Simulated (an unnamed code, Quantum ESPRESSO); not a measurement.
# Complex bands of LiF, rock salt type, lattice constant set to 4.009 Å, part 2 of 3

Aim: how fast states decay in the gap of LiF, rock salt type, lattice constant set to 4.009 Å.

Quantum ESPRESSO 7.5; plane-wave DFT, LDA, GBRV ultrasoft pseudopotentials; cross-check by the unnamed code with PAW datasets.

So far. Step 2 (Self-consistent run): The run needed 8 iterations to bring the estimated error under 1e-09 Ry.

The structure was built from a prototype and need not be the compound's stable phase.

## (3) Complex band structure

Level of this step: complex band structure by pwcond; plane-wave DFT, LDA, GBRV ultrasoft pseudopotentials (Quantum ESPRESSO).

ikind = 0 solves one period of the crystal for all kz, real and complex, at each energy and k across. ewind and epsproj trim the two-dimensional plane-wave basis; nz1 sets the subslabs.

Contents of cbs.in:

```
&inputcond
  outdir = './out'
  prefixl = 'scf'
  band_file = 'cbs'
  ikind = 0
  ewind = 4.0
  epsproj = 1e-05
  nz1 = 7
  energy0 = 9.9
  denergy = -0.3
/
4
  0.00000000 0.00000000 1.00000000
  0.50000000 0.00000000 1.00000000
  0.50000000 0.50000000 1.00000000
  0.25000000 0.00000000 1.00000000
41
```

Run with:

```sh
OMP_NUM_THREADS=1 mpirun -n 2 pwcond.x -in cbs.in > cbs.out
```

The program printed:

```text
[banner, memory and clock lines left out]
Program PWCOND v.7.5 starts

          URL

     ./out/scf.save/

     IMPORTANT: XC functional enforced from input :
     Exchange-correlation= PZ
                           (   1   1   0   0   0   0   0)
     Any further DFT definition will be discarded
     Please, verify this is what you really want

     Reading collected, re-writing distributed wavefunctions

===== INPUT FILE containing the left lead =====

     GEOMETRY:

     lattice parameter (alat)  =       5.3570  a.u.
     the volume                =     217.4076 (a.u.)^3
     the cross section         =      28.6972 (a.u.)^2
     l of the unit cell        =       1.4142 (alat)
     number of atoms/cell      =            4
     number of atomic types    =            2

     crystal axes: (cart. coord. in units of alat)
               a(1) = (  1.0000  0.0000  0.0000 )
               a(2) = (  0.0000  1.0000  0.0000 )
               a(3) = (  0.0000  0.0000  1.4142 )

   Cartesian axes

     site n.     atom                  positions (alat units)
          1        Li     tau(  1)=(  0.0000  0.0000  1.4142  )
          2        F      tau(  2)=(  0.5000  0.5000  1.4142  )
          3        Li     tau(  3)=(  0.5000  0.5000  0.7071  )
          4        F      tau(  4)=(  0.0000  0.0000  0.7071  )

     nr1s                      =           24
     nr2s                      =           24
     nr3s                      =           32
     nr1sx                     =           24
     nr2sx                     =           24
     nr3sx                     =           32
     nr1                       =           25
     nr2                       =           25
     nr3                       =           36
     nr1x                      =           25
     nr2x                      =           25
     nr3x                      =           36

 _______________________________
  Radii of nonlocal spheres:

     type       ibeta     ang. mom.          radius (alat units)
       Li         1         0                    0.3764
       Li         2         0                    0.3764
       Li         3         0                    0.3764
       Li         4         1                    0.3764
       Li         5         1                    0.3764
       F          1         0                    0.2636
       F          2         0                    0.2636
       F          3         1                    0.2636
       F          4         1                    0.2636
----- General information -----

----- Complex band structure calculation -----

     nrx                       =           24
     nry                       =           24
     nz1                       =            7

     energy0               =         9.9E+00
     denergy               =        -3.0E-01
     nenergy               =         41
     ecut2d                =         4.0E+01
     ewind                 =         4.0E+00
     epsproj               =         1.0E-05

     number of k_|| points=    4
                       cryst. coord.
        k(    1) = (   0.0000000   0.0000000), wk =   0.2500000
        k(    2) = (   0.5000000   0.0000000), wk =   0.2500000
        k(    3) = (   0.5000000   0.5000000), wk =   0.2500000
        k(    4) = (   0.2500000   0.0000000), wk =   0.2500000
----- Information about left lead -----

     nocros                   =           17
     noins                    =           17
     norb                     =           51
     norbf                    =           51
     nrz                      =           32

      iorb      type   ibeta   ang. mom.   m       position (alat)
        1        1       1        0        1   taunew(   1)=(  0.0000  0.0000  0.0000)
        2        1       2        0        1   taunew(   2)=(  0.0000  0.0000  0.0000)
        3        1       3        0        1   taunew(   3)=(  0.0000  0.0000  0.0000)
        4        1       4        1        1   taunew(   4)=(  0.0000  0.0000  0.0000)
        5        1       4        1        2   taunew(   5)=(  0.0000  0.0000  0.0000)
        6        1       4        1        3   taunew(   6)=(  0.0000  0.0000  0.0000)
        7        1       5        1        1   taunew(   7)=(  0.0000  0.0000  0.0000)
        8        1       5        1        2   taunew(   8)=(  0.0000  0.0000  0.0000)
        9        1       5        1        3   taunew(   9)=(  0.0000  0.0000  0.0000)
       10        2       1        0        1   taunew(  10)=(  0.5000  0.5000  0.0000)
       11        2       2        0        1   taunew(  11)=(  0.5000  0.5000  0.0000)
       12        2       3        1        1   taunew(  12)=(  0.5000  0.5000  0.0000)
       13        2       3        1        2   taunew(  13)=(  0.5000  0.5000  0.0000)
       14        2       3        1        3   taunew(  14)=(  0.5000  0.5000  0.0000)
       15        2       4        1        1   taunew(  15)=(  0.5000  0.5000  0.0000)
       16        2       4        1        2   taunew(  16)=(  0.5000  0.5000  0.0000)
       17        2       4        1        3   taunew(  17)=(  0.5000  0.5000  0.0000)
       18        1       1        0        1   taunew(  18)=(  0.5000  0.5000  0.7071)
       19        1       2        0        1   taunew(  19)=(  0.5000  0.5000  0.7071)
       20        1       3        0        1   taunew(  20)=(  0.5000  0.5000  0.7071)
       21        1       4        1        1   taunew(  21)=(  0.5000  0.5000  0.7071)
       22        1       4        1        2   taunew(  22)=(  0.5000  0.5000  0.7071)
       23        1       4        1        3   taunew(  23)=(  0.5000  0.5000  0.7071)
       24        1       5        1        1   taunew(  24)=(  0.5000  0.5000  0.7071)
       25        1       5        1        2   taunew(  25)=(  0.5000  0.5000  0.7071)
       26        1       5        1        3   taunew(  26)=(  0.5000  0.5000  0.7071)
       27        2       1        0        1   taunew(  27)=(  0.0000  0.0000  0.7071)
       28        2       2        0        1   taunew(  28)=(  0.0000  0.0000  0.7071)
       29        2       3        1        1   taunew(  29)=(  0.0000  0.0000  0.7071)
       30        2       3        1        2   taunew(  30)=(  0.0000  0.0000  0.7071)
       31        2       3        1        3   taunew(  31)=(  0.0000  0.0000  0.7071)
       32        2       4        1        1   taunew(  32)=(  0.0000  0.0000  0.7071)
       33        2       4        1        2   taunew(  33)=(  0.0000  0.0000  0.7071)
       34        2       4        1        3   taunew(  34)=(  0.0000  0.0000  0.7071)
       35        1       1        0        1   taunew(  35)=(  0.0000  0.0000  1.4142)
       36        1       2        0        1   taunew(  36)=(  0.0000  0.0000  1.4142)
       37        1       3        0        1   taunew(  37)=(  0.0000  0.0000  1.4142)
       38        1       4        1        1   taunew(  38)=(  0.0000  0.0000  1.4142)
       39        1       4        1        2   taunew(  39)=(  0.0000  0.0000  1.4142)
       40        1       4        1        3   taunew(  40)=(  0.0000  0.0000  1.4142)
       41        1       5        1        1   taunew(  41)=(  0.0000  0.0000  1.4142)
       42        1       5        1        2   taunew(  42)=(  0.0000  0.0000  1.4142)
       43        1       5        1        3   taunew(  43)=(  0.0000  0.0000  1.4142)
       44        2       1        0        1   taunew(  44)=(  0.5000  0.5000  1.4142)
       45        2       2        0        1   taunew(  45)=(  0.5000  0.5000  1.4142)
       46        2       3        1        1   taunew(  46)=(  0.5000  0.5000  1.4142)
       47        2       3        1        2   taunew(  47)=(  0.5000  0.5000  1.4142)
       48        2       3        1        3   taunew(  48)=(  0.5000  0.5000  1.4142)
       49        2       4        1        1   taunew(  49)=(  0.5000  0.5000  1.4142)
       50        2       4        1        2   taunew(  50)=(  0.5000  0.5000  1.4142)
       51        2       4        1        3   taunew(  51)=(  0.5000  0.5000  1.4142)
    k slab    z(k)  z(k+1)     crossing(iorb=1,norb)
    1   0.0000 0.0442 0.0442   111111111111111110000000000000000000000000000000000
    2   0.0442 0.0884 0.0442   111111111111111110000000000000000000000000000000000
    3   0.0884 0.1326 0.0442   111111111111111110000000000000000000000000000000000
    4   0.1326 0.1768 0.0442   111111111111111110000000000000000000000000000000000
    5   0.1768 0.2210 0.0442   111111111111111110000000000000000000000000000000000
    6   0.2210 0.2652 0.0442   111111111111111110000000000000000000000000000000000
    7   0.2652 0.3094 0.0442   111111111000000000000000000000000000000000000000000
    8   0.3094 0.3536 0.0442   111111111000000001111111110000000000000000000000000
    9   0.3536 0.3977 0.0442   111111111000000001111111110000000000000000000000000
   10   0.3977 0.4419 0.0442   000000000000000001111111110000000000000000000000000
   11   0.4419 0.4861 0.0442   000000000000000001111111111111111100000000000000000
   12   0.4861 0.5303 0.0442   000000000000000001111111111111111100000000000000000
   13   0.5303 0.5745 0.0442   000000000000000001111111111111111100000000000000000
   14   0.5745 0.6187 0.0442   000000000000000001111111111111111100000000000000000
   15   0.6187 0.6629 0.0442   000000000000000001111111111111111100000000000000000
   16   0.6629 0.7071 0.0442   000000000000000001111111111111111100000000000000000
   17   0.7071 0.7513 0.0442   000000000000000001111111111111111100000000000000000
   18   0.7513 0.7955 0.0442   000000000000000001111111111111111100000000000000000
   19   0.7955 0.8397 0.0442   000000000000000001111111111111111100000000000000000
   20   0.8397 0.8839 0.0442   000000000000000001111111111111111100000000000000000
   21   0.8839 0.9281 0.0442   000000000000000001111111111111111100000000000000000
   22   0.9281 0.9723 0.0442   000000000000000001111111111111111100000000000000000
   23   0.9723 1.0165 0.0442   000000000000000001111111110000000000000000000000000
   24   1.0165 1.0607 0.0442   000000000000000001111111110000000011111111100000000
   25   1.0607 1.1049 0.0442   000000000000000001111111110000000011111111100000000
   26   1.1049 1.1490 0.0442   000000000000000000000000000000000011111111100000000
   27   1.1490 1.1932 0.0442   000000000000000000000000000000000011111111111111111
   28   1.1932 1.2374 0.0442   000000000000000000000000000000000011111111111111111
   29   1.2374 1.2816 0.0442   000000000000000000000000000000000011111111111111111
   30   1.2816 1.3258 0.0442   000000000000000000000000000000000011111111111111111
   31   1.3258 1.3700 0.0442   000000000000000000000000000000000011111111111111111
   32   1.3700 1.4142 0.0442   000000000000000000000000000000000011111111111111111
 ngper, shell number =           97          16
 ngper, n2d =           97          49
---  E-Ef =    9.9000000  k =    0.0000000   0.0000000
---  ie =          1  ik =          1
 Nchannels of the left tip =            1
 Right moving states:
   k1(2pi/a)   k2(2pi/a)   E-Ef (eV)
   0.3118584  -0.0000000   9.9000000
 Left moving states:
   k1(2pi/a)   k2(2pi/a)   E-Ef (eV)
  -0.3118584  -0.0000000   9.9000000

---  E-Ef =    9.6000000  k =    0.0000000   0.0000000
---  ie =          2  ik =          1
 Nchannels of the left tip =            1
 Right moving states:
   k1(2pi/a)   k2(2pi/a)   E-Ef (eV)
   0.2568286  -0.0000000   9.6000000
 Left moving states:
   k1(2pi/a)   k2(2pi/a)   E-Ef (eV)
  -0.2568286  -0.0000000   9.6000000
[... further energies and points left out ...]
---  E-Ef =   -1.8000000  k =    0.2500000   0.0000000
---  ie =         40  ik =          4
 Nchannels of the left tip =            1
 Right moving states:
   k1(2pi/a)   k2(2pi/a)   E-Ef (eV)
  -0.3933079  -0.0000000  -1.8000000
 Left moving states:
   k1(2pi/a)   k2(2pi/a)   E-Ef (eV)
   0.3933079   0.0000000  -1.8000000

---  E-Ef =   -2.1000000  k =    0.2500000   0.0000000
---  ie =         41  ik =          4
 Nchannels of the left tip =            1
 Right moving states:
   k1(2pi/a)   k2(2pi/a)   E-Ef (eV)
   0.4777290  -0.0000000  -2.1000000
 Left moving states:
   k1(2pi/a)   k2(2pi/a)   E-Ef (eV)
  -0.4777290   0.0000000  -2.1000000

Note: The following floating-point exceptions are signalling: IEEE_UNDERFLOW_FLAG IEEE_DENORMAL
Note: The following floating-point exceptions are signalling: IEEE_UNDERFLOW_FLAG IEEE_DENORMAL
```

Read from the output:

```
peak of the smallest κ at the zone centre : 0.958 Å⁻¹
energy of the peak at the zone centre     : 3.6 eV
```

K across = (0, 0) in the cell's reciprocal vectors; values within 0.0025 1/Å of each other count once, columns are sorted by size at each energy, a dash where no further value was kept. The Im kz of the slowest decaying states by energy, zero at the highest filled level of the SCF mesh:

| energy (eV) | decay 1 (Å⁻¹) | decay 2 (Å⁻¹) | decay 3 (Å⁻¹) |
| --- | --- | --- | --- |
| -2.10 | 0.91 | 1.43 | 2.17 |
| -1.80 | 0.789 | 1.42 | 2.15 |
| -1.50 | 0.628 | 1.40 | 2.12 |
| -1.20 | 0.372 | 1.39 | 2.09 |
| -0.90 | 1.37 | 2.07 | 2.12 |
| -0.60 | 1.36 | 2.04 | 2.1 |
| -0.30 | 1.35 | 2.01 | 2.08 |
| 0.00 | 0.016 | 0.044 | 1.33 |
| 0.30 | 0.325 | 0.5 | 1.32 |
| 0.60 | 0.455 | 0.678 | 1.30 |
| 0.90 | 0.554 | 0.803 | 1.29 |
| 1.20 | 0.635 | 0.899 | 1.28 |
| 1.50 | 0.706 | 0.979 | 1.27 |
| 1.80 | 0.769 | 1.05 | 1.26 |
| 2.10 | 0.825 | 1.11 | 1.26 |
| 2.40 | 0.873 | 1.16 | 1.27 |
| 2.70 | 0.912 | 1.21 | 1.30 |
| 3.00 | 0.94 | 1.26 | 1.41 |
| 3.30 | 0.955 | 1.30 | 1.40 |
| 3.60 | 0.958 | 1.34 | 1.39 |
| 4.20 | 0.938 | 1.37 | 1.44 |
| 4.50 | 0.92 | 1.37 | 1.50 |
| 4.80 | 0.899 | 1.37 | 1.59 |
| 5.10 | 0.874 | 1.36 | 1.64 |
| 5.40 | 0.846 | 1.36 | 1.64 |
| 5.70 | 0.816 | 1.35 | 1.63 |
| 6.00 | 0.783 | 1.35 | 1.63 |
| 6.30 | 0.747 | 1.34 | 1.61 |
| 6.60 | 0.708 | 1.34 | 1.59 |
| 6.90 | 0.665 | 1.33 | 1.56 |
| 7.20 | 0.618 | 1.32 | 1.53 |
| 7.50 | 0.566 | 1.32 | 1.51 |
| 8.10 | 0.438 | 1.30 | 1.46 |
| 8.40 | 0.353 | 1.30 | 1.43 |
| 8.70 | 0.236 | 1.29 | 1.4 |
| 9.00 | 1.28 | 1.37 | 1.54 |
| 9.30 | 1.27 | 1.34 | 1.53 |
| 9.60 | 1.26 | 1.31 | 1.52 |
| 9.90 | 1.25 | 1.28 | 1.51 |

K across = (0, 0) in the cell's reciprocal vectors. Table of Re kz of states that move upwards by energy, zero at the highest filled level of the SCF mesh:

| energy (eV) | channel 1 (Å⁻¹) | channel 2 (Å⁻¹) | channel 3 (Å⁻¹) |
| --- | --- | --- | --- |
| -2.10 | 0.594 | - | - |
| -1.80 | 0.689 | - | - |
| -1.50 | 0.782 | - | - |
| -1.20 | -0.689 | - | - |
| -0.90 | -0.588 | 0.400 | 0.400 |
| -0.60 | -0.473 | 0.726 | 0.726 |
| -0.30 | -0.550 | -0.550 | -0.330 |
| 0.00 | - | - | - |
| 0.30 | - | - | - |
| 0.60 | - | - | - |
| 0.90 | - | - | - |
| 1.20 | - | - | - |
| 1.50 | - | - | - |
| 1.80 | - | - | - |
| 2.10 | - | - | - |
| 2.40 | - | - | - |
| 2.70 | - | - | - |
| 3.00 | - | - | - |
| 3.30 | - | - | - |
| 3.60 | - | - | - |
| 4.20 | - | - | - |
| 4.50 | - | - | - |
| 4.80 | - | - | - |
| 5.10 | - | - | - |
| 5.40 | - | - | - |
| 5.70 | - | - | - |
| 6.00 | - | - | - |
| 6.30 | - | - | - |
| 6.60 | - | - | - |
| 6.90 | - | - | - |
| 7.20 | - | - | - |
| 7.50 | - | - | - |
| 8.10 | - | - | - |
| 8.40 | - | - | - |
| 8.70 | - | - | - |
| 9.00 | 0.122 | - | - |
| 9.30 | 0.296 | - | - |
| 9.60 | 0.403 | - | - |
| 9.90 | 0.489 | - | - |

K across = (1/2, 0) in the cell's reciprocal vectors; values within 0.0025 1/Å of each other count once, columns are sorted by size at each energy, a dash where no further value was kept. Im kz of the slowest decaying states against energy, zero at the highest filled level of the SCF mesh:

| energy (eV) | decay 1 (Å⁻¹) | decay 2 (Å⁻¹) | decay 3 (Å⁻¹) |
| --- | --- | --- | --- |
| -2.10 | 1.54 | 1.58 | 2.99 |
| -1.50 | 0.086 | 1.46 | 1.55 |
| -0.90 | 1.26 | 1.56 | 2.94 |
| -0.30 | 0.607 | 0.618 | 1.56 |
| 0.00 | 0.249 | 0.975 | 0.978 |
| 0.30 | 0.362 | 1.16 | 1.55 |
| 0.90 | 0.491 | 1.31 | 1.54 |
| 1.20 | 0.535 | 1.36 | 1.54 |
| 1.80 | 0.599 | 1.41 | 1.52 |
| 2.40 | 0.642 | 1.44 | 1.51 |
| 3.00 | 0.671 | 1.46 | 1.49 |
| 3.60 | 0.69 | 1.47 | 2.71 |
| 4.20 | 0.699 | 1.45 | 1.47 |
| 4.80 | 0.701 | 1.43 | 1.47 |
| 5.40 | 0.696 | 1.41 | 1.47 |
| 6.00 | 0.684 | 1.39 | 1.45 |
| 6.60 | 0.665 | 1.36 | 1.44 |
| 6.90 | 0.652 | 1.35 | 1.43 |
| 7.50 | 0.62 | 1.32 | 1.41 |
| 8.10 | 0.577 | 1.30 | 1.39 |
| 8.70 | 0.519 | 1.27 | 1.37 |
| 9.30 | 0.44 | 1.24 | 1.35 |
| 9.90 | 0.319 | 1.22 | 1.32 |

K across = (1/2, 1/2) in the cell's reciprocal vectors; values within 0.0025 1/Å of each other count once, columns are sorted by size at each energy, a dash where no further value was kept. Table of Im kz of the slowest decaying states by energy, zero at the highest filled level of the SCF mesh:

| energy (eV) | decay 1 (Å⁻¹) | decay 2 (Å⁻¹) | decay 3 (Å⁻¹) |
| --- | --- | --- | --- |
| -2.10 | 0.775 | 2.63 | 2.95 |
| -1.50 | 0.58 | 2.60 | 2.92 |
| -0.90 | 0.244 | 2.56 | 2.89 |
| -0.30 | 0.509 | 0.588 | 2.52 |
| 0.00 | 0.587 | 0.678 | 2.50 |
| 0.30 | 0.649 | 0.741 | 2.48 |
| 0.90 | 0.746 | 0.825 | 2.43 |
| 1.20 | 0.784 | 0.855 | 2.41 |
| 1.80 | 0.848 | 0.901 | 2.37 |
| 2.40 | 0.899 | 0.935 | 2.32 |
| 3.00 | 0.941 | 0.959 | 2.27 |
| 3.60 | 0.976 | 2.22 | 2.63 |
| 4.20 | 0.99 | 1.01 | 2.17 |
| 4.80 | 0.998 | 1.03 | 2.11 |
| 5.40 | 1.00 | 1.06 | 2.05 |
| 6.00 | 1.00 | 1.08 | 1.99 |
| 6.60 | 1.00 | 1.10 | 1.92 |
| 6.90 | 1.00 | 1.12 | 1.88 |
| 7.50 | 0.998 | 1.15 | 1.79 |
| 8.10 | 0.991 | 1.19 | 1.69 |
| 8.70 | 0.982 | 1.25 | 1.56 |
| 9.30 | 0.971 | 1.37 | 2.25 |
| 9.90 | 0.957 | 1.33 | 2.21 |

K across = (1/4, 0) in the cell's reciprocal vectors; values within 0.0025 1/Å of each other count once, columns are sorted by size at each energy, a dash where no further value was kept. Im kz of the slowest decaying states against energy, zero at the highest filled level of the SCF mesh:

| energy (eV) | decay 1 (Å⁻¹) | decay 2 (Å⁻¹) | decay 3 (Å⁻¹) |
| --- | --- | --- | --- |
| -2.10 | 0.38 | 1.09 | 1.61 |
| -1.80 | 0.232 | 0.988 | 1.60 |
| -1.50 | 0.861 | 1.60 | 2.08 |
| -1.20 | 0.687 | 1.59 | 2.06 |
| -0.90 | 0.062 | 0.392 | 1.59 |
| -0.60 | 0.163 | 1.59 | 2.00 |
| -0.30 | 1.58 | 1.96 | 2.36 |
| 0.00 | 0.137 | 0.208 | 1.58 |
| 0.30 | 0.371 | 0.614 | 1.58 |
| 0.60 | 0.464 | 0.826 | 1.57 |
| 0.90 | 0.531 | 0.98 | 1.57 |
| 1.20 | 0.583 | 1.11 | 1.57 |
| 1.50 | 0.623 | 1.23 | 1.56 |
| 1.80 | 0.657 | 1.38 | 1.56 |
| 2.10 | 0.684 | 1.50 | 1.55 |
| 2.40 | 0.707 | 1.51 | 1.54 |
| 2.70 | 0.726 | 1.52 | 1.54 |
| 3.00 | 0.741 | 1.53 | 2.15 |
| 3.30 | 0.754 | 1.52 | 1.54 |
| 3.60 | 0.764 | 1.51 | 1.54 |
| 4.20 | 0.779 | 1.50 | 1.54 |
| 4.50 | 0.783 | 1.49 | 1.54 |
| 4.80 | 0.785 | 1.48 | 1.54 |
| 5.10 | 0.786 | 1.47 | 1.54 |
| 5.40 | 0.785 | 1.46 | 1.53 |
| 5.70 | 0.782 | 1.45 | 1.53 |
| 6.00 | 0.778 | 1.44 | 1.52 |
| 6.30 | 0.772 | 1.43 | 1.52 |
| 6.60 | 0.764 | 1.41 | 1.51 |
| 6.90 | 0.754 | 1.40 | 1.50 |
| 7.20 | 0.743 | 1.39 | 1.50 |
| 7.50 | 0.729 | 1.38 | 1.49 |
| 8.10 | 0.693 | 1.35 | 1.47 |
| 8.40 | 0.669 | 1.34 | 1.46 |
| 8.70 | 0.641 | 1.33 | 1.45 |
| 9.00 | 0.606 | 1.31 | 1.43 |
| 9.30 | 0.562 | 1.30 | 1.42 |
| 9.60 | 0.499 | 1.29 | 1.41 |
| 9.90 | 0.378 | 1.27 | 1.40 |

(Part 2 of 3 ends here.)

[Logs are printed without paths, hosts, clocks, repeated set-up lines and the standing remarks that a program may print on its own settings, such as how far it seeks lower states.]

[Hosts, paths, dates, database ids (printed as entryN), source tags and the programs' standing remarks are cut or masked in the printed files.]

[Maps of the electrostatic potential energy from the unnamed code leave out the sawtooth potential of an applied field or a dipole correction, so their vacuum need not be flat; planar profiles and work functions include it.]
